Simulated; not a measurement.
# Cd(1−x)Hg(x)Te (zinc blende start): ordered cells across the composition range, part 2 of 2

Aim: how do volume and zone-centre modes change with x in Cd(1−x)Hg(x)Te (zinc blende start)?

DFT LDA, scalar-relativistic, plane waves, PAW; PAW set soft_1.

So far, highest mode at the zone centre of this cell (no LO-TO term) (cm⁻¹): step 4 (zone-centre modes of the member: x = 0) 154; step 7 (zone-centre modes of the member: x = 1) 139.

## (8) First relaxation: x = 0.5

The cell for x = 0.5 and its atoms are relaxed from a typed start.

System of this step: CdHgTe2. Symmetry: P-4m2, No. 115, tetragonal system. The conventional cell has a = 4.575 Å, b = 4.575 Å, c = 6.470 Å, α = 90.00°, β = 90.00°, γ = 90.00°. Nearest to Cd lie 4 Te at 2.80 Å. Te has 2 Hg at 2.80 Å and 2 Cd at 2.80 Å nearest. Nearest to Hg lie 4 Te at 2.80 Å. Farther neighbours and most contacts between anions are not listed.

Contents of input.yaml:

```yaml
crystal:
  lattice:
    - [6.47, 0.0, 0.0]
    - [0.0, 6.47, 0.0]
    - [0.0, 0.0, 6.47]
  atoms:
    - { symbol: Cd, position: [0.5, 0.0, 0.5] }
    - { symbol: Cd, position: [0.0, 0.5, 0.5] }
    - { symbol: Te, position: [0.25, 0.25, 0.25] }
    - { symbol: Te, position: [0.75, 0.75, 0.25] }
    - { symbol: Te, position: [0.75, 0.25, 0.75] }
    - { symbol: Te, position: [0.25, 0.75, 0.75] }
    - { symbol: Hg, position: [0.0, 0.0, 0.0] }
    - { symbol: Hg, position: [0.5, 0.5, 0.0] }
kpoints:
  mp_grid: { grid: [6, 6, 6], shift: [0.5, 0.5, 0.5] }
hamiltonian:
  xc: lda
  pseudopotentials: { kind: paw, paw: { folder: soft_1 }, xc_functional: pbe }
scf:
  occupations: { method: gaussian, width: 0.02 }
output:
  forces: true
  stress: true
  eigenvalues: true
relax:
  adjacent_minimum: "off"
  f_tol: 0.004
  max_steps: 80
  cell: { stress_tol: 0.04 }
```

Run with:

```sh
$ dft run input.yaml --threads 4 --pin off --max-ram 16384MiB --backend cpu --events-out ev --progress --plain --runs-dir out
```

Numbers of over 12 decimals in the logs are rounded to 6 here.

The log of the run:

```text
[...]
Crystal: 8 atoms, lattice volume = 270.840 Å³
Basis set: ecut = 420 eV, 5257 PW (Γ)
Bands: 87, of which v1, the nominal top of the filled ones, is band 72 counted from 1 (71 counted from 0)
Symmetry: 16 space group operations
[...]
k-points: 18 of 216 (time reversal used)
[...]
- [0, 0, 6.415964]
  atoms:
    - { symbol: Cd, position: [0.500000, 0, 0.5] }
    - { symbol: Cd, position: [0, 0.500000, 0.5] }
    - { symbol: Te, position: [0.250000, 0.250000, 0.251498] }
    - { symbol: Te, position: [0.75, 0.75, 0.251498] }
    - { symbol: Te, position: [0.75, 0.250000, 0.748502] }
    - { symbol: Te, position: [0.250000, 0.75, 0.748502] }
    - { symbol: Hg, position: [0, 0, -1.4243768881185145e-19] }
    - { symbol: Hg, position: [0.500000, 0.500000, -1.4243768881185147e-19] }
[key lines of the parts left out:]
SCF converged after 5 iterations
Free energy (F): -70595.005636 eV
Fermi energy:    8.429506 eV
P = ⅓ Tr σ = -0.0059 GPa (-0.059 kbar)
```

Wall time 58 s (4 threads of Arm Neoverse V2, shared host); peak memory 0.88 GiB.

The steps of the relaxation:

```csv
step,energy less that of the first step (eV),largest force component (eV/Å),pressure (GPa),volume (Å³)
1,0.0000,0.0662,-0.98,270.84
2,-0.0044,0.1016,0.97,259.66
3,-0.0211,0.0113,-0.03,265.06
4,-0.0212,0.0021,-0.01,264.89
5*,-0.0200,0.0021,-0.01,264.89
```

Relaxation steps marked * repeat the geometry before them on a plane-wave basis chosen anew for their cell, so energy and pressure can jump there.

Forces are held to the 16 operations that the run works with; a distortion that breaks them can't arise in this run.

```csv
cell as run,before,after,change
a (Å),6.470,6.425,-0.7 %
b (Å),6.470,6.425,-0.7 %
c (Å),6.470,6.416,-0.8 %
volume (Å³/atom),33.86,33.11,-2.2 %
```

The relaxation ends at 33.11 Å³/atom.

## (9) Relaxation of a member: x = 0.5

The relaxation for x = 0.5 is finished with tight tolerances.

input.yaml, the sections that differ from step 8:

```yaml
crystal:
  lattice:
    - [6.4254618398, 0.0, 0.0]
    - [0.0, 6.4254618398, 0.0]
    - [0.0, 0.0, 6.4159640188]
  atoms:
    - { symbol: Cd, position: [0.5, 0.0, 0.5] }
    - { symbol: Cd, position: [0.0, 0.5, 0.5] }
    - { symbol: Te, position: [0.25, 0.25, 0.2514976364] }
    - { symbol: Te, position: [0.75, 0.75, 0.2514976364] }
    - { symbol: Te, position: [0.75, 0.25, 0.7485023636] }
    - { symbol: Te, position: [0.25, 0.75, 0.7485023636] }
    - { symbol: Hg, position: [0.0, 0.0, 0.0] }
    - { symbol: Hg, position: [0.5, 0.5, 0.0] }
scf:
  occupations: { method: fixed }
relax:
  adjacent_minimum: "off"
  f_tol: 0.001
  max_steps: 60
  cell: { stress_tol: 0.01 }
# kpoints, hamiltonian, output: as in step 8
```

The log of the run:

```text
[...]
Crystal: 8 atoms, lattice volume = 264.893 Å³
Basis set: ecut = 420 eV, 5185 PW (Γ)
Bands: 87, of which v1, the nominal top of the filled ones, is band 72 counted from 1 (71 counted from 0)
Symmetry: 16 space group operations
[...]
k-points: 18 of 216 (time reversal used)
[...]
- [6.425399, 0.0, 0.0]
    - [0.0, 6.425399, 0]
    - [0.0, 0, 6.415413]
  atoms:
    - { symbol: Cd, position: [0.5, 0, 0.5] }
    - { symbol: Cd, position: [0, 0.5, 0.5] }
    - { symbol: Te, position: [0.25, 0.25, 0.251464] }
    - { symbol: Te, position: [0.750000, 0.750000, 0.251464] }
    - { symbol: Te, position: [0.750000, 0.25, 0.748536] }
    - { symbol: Te, position: [0.25, 0.750000, 0.748536] }
    - { symbol: Hg, position: [0, 0, 0] }
    - { symbol: Hg, position: [0.5, 0.5, 0] }
[key lines of the parts left out:]
SCF converged after 9 iterations
Free energy (F): -70595.005642 eV
Fermi energy:    8.040512 eV
P = ⅓ Tr σ = -0.0008 GPa (-0.008 kbar)
```

Run time: 52 s. Hardware: 4 threads; peak memory 0.87 GiB; 3.4 min of CPU time.

Little changed from the start: no atom moved by 0.005 Å and no cell edge by 0.1 %.

The largest force component left is 0.24 meV/Å.

## (10) Modes of this member: x = 0.5

The zone-centre modes follow for x = 0.5. This cell is a multiple of the primitive cell of the parent lattice, whose zone-edge modes fold onto its centre.

input.yaml, the sections that differ from step 9:

```yaml
crystal:
  lattice:
    - [6.4253989973, 0.0, 0.0]
    - [0.0, 6.4253989973, 0.0]
    - [0.0, 0.0, 6.4154128151]
  atoms:
    - { symbol: Cd, position: [0.5, 0.0, 0.5] }
    - { symbol: Cd, position: [0.0, 0.5, 0.5] }
    - { symbol: Te, position: [0.25, 0.25, 0.2514635225] }
    - { symbol: Te, position: [0.75, 0.75, 0.2514635225] }
    - { symbol: Te, position: [0.75, 0.25, 0.7485364775] }
    - { symbol: Te, position: [0.25, 0.75, 0.7485364775] }
    - { symbol: Hg, position: [0.0, 0.0, 0.0] }
    - { symbol: Hg, position: [0.5, 0.5, 0.0] }
output:
  eigenvalues: true
phonons:
  method: dfpt
# kpoints, hamiltonian, scf: as in step 9
# relax: removed
```

The log of the run:

```text
[...]
Crystal: 8 atoms, lattice volume = 264.865 Å³
Basis set: ecut = 420 eV, 5185 PW (Γ), exchange–correlation on 96×96×90 points (8 copies of the dense FFT grid, shifted against one another)
Bands: 87, of which v1, the nominal top of the filled ones, is band 72 counted from 1 (71 counted from 0)
Symmetry: 16 space group operations
k-points: 108 of 216 (irreducible under 1 space group operation, time reversal used)
[...]
k-point 107: bands = [... 68 lower, 6.5251, 6.6248, 7.1181, 7.1397, 10.2477, 10.4113, 11.1309, 11.3747, ... 11 higher]
[...]
k mesh reduced under 1 symmetry operation, with k and −k counted as one. Each operation leaves every solved perturbation unchanged. A smaller set is not used because it would not reduce the number of displacements times k-points to solve
  ASR residual: 7.856e-5 → 0.000e0 eV/Å²; symmetrization residual: 3.177e-5 eV/Å²
[...]
[key lines of the parts left out:]
SCF converged after 12 iterations
Free energy (F): -70595.005642 eV
Fermi energy:    8.040513 eV
```

Run time: 9.9 min. Hardware: 4 threads; peak memory 5.8 GiB.

Without the LO-TO term. Patterns of degenerate modes are one choice out of their space. Modes at Γ, with each element's share of the kinetic energy:

```csv
mode,frequency (cm⁻¹),Cd %,Te %,Hg %
1,0.0,20,45,35
2,0.0,20,45,35
3,0.0,20,45,35
4,19.4,0,24,76
5,26.3,32,32,36
6,26.3,32,32,36
7,26.8,22,29,49
8,26.8,22,29,49
9,35.0,61,39,0
10,103.9,18,18,64
11,110.0,38,13,49
12,110.0,38,13,49
13,126.6,7,65,28
14,126.6,7,65,28
15,132.7,0,100,0
16,132.8,0,100,0
17,132.9,0,100,0
18,138.7,0,76,24
19,140.3,62,37,1
20,150.2,40,58,3
21,150.2,40,58,3
22,153.6,42,57,1
23,153.6,42,57,1
24,154.6,39,61,0
```

Without the field, and with the three translations set apart, the lowest mode of the cell is real, 19.4 cm⁻¹, and the highest lies at 154.6 cm⁻¹.

## (11) All members side by side

The members are set side by side, also those not shown above.

One ordering for each x; the mixing energy is counted from the straight line between the two end members. Cells along the composition range:

```csv
x,space group,mixing energy (meV/atom),volume (Å³/atom),first cell vector (Å),third cell vector (Å)
0,F-43m,0,32.91,6.409,6.409
0.25,P-43m,2.89,33.01,6.416,6.416
0.5,P-4m2,3.98,33.11,6.425,6.415
0.75,P-43m,3.08,33.2,6.428,6.428
1,F-43m,0,33.3,6.435,6.435
```

Levels at the zone centre of the cell, translations apart; modes folded in from the zone edge are among them, so a column need not follow one mode. Zone-centre values along the composition range:

```csv
x,lowest level (cm⁻¹),highest level (cm⁻¹)
0,35.24,154.5
0.25,26.55,154.7
0.5,19.45,154.6
0.75,19.67,151.4
1,19.86,138.9
```

## (12) What came out

```
members                              : 5
highest level (no LO-TO term), x = 0 : 154.5 cm⁻¹
highest level (no LO-TO term), x = 1 : 138.9 cm⁻¹
```

In words: The volume departs from the straight line between the end members by at most -0.00 %, at x = 0.25. The mixing energy is largest in size at x = 0.5, +4.0 meV/atom, so these ordered cells lie above the separated end members at zero temperature. A cell of 8 atoms repeats one ordering, while a real alloy is disordered, so its lines broaden and gaps and mixing energies differ. These are harmonic frequencies at zero temperature: anharmonic shifts, linewidths and thermal expansion are left out. Spin-orbit coupling is left out, which can matter for the heavy elements here. The PAW files were made for PBE; the program adapts parts of them to the functional of the run, but their partial waves stay those of PBE, an approximation that was not tested in this session. The k mesh is shifted off Γ, so the gap on the mesh misses a band edge that lies there.

[Logs are printed without paths, hosts, clocks, repeated set-up lines and the standing remarks that a program may print on its own settings, such as how far it seeks lower states.]

[Hosts, paths, dates, database ids (printed as entryN), source tags and the programs' standing remarks are cut or masked in the printed files.]
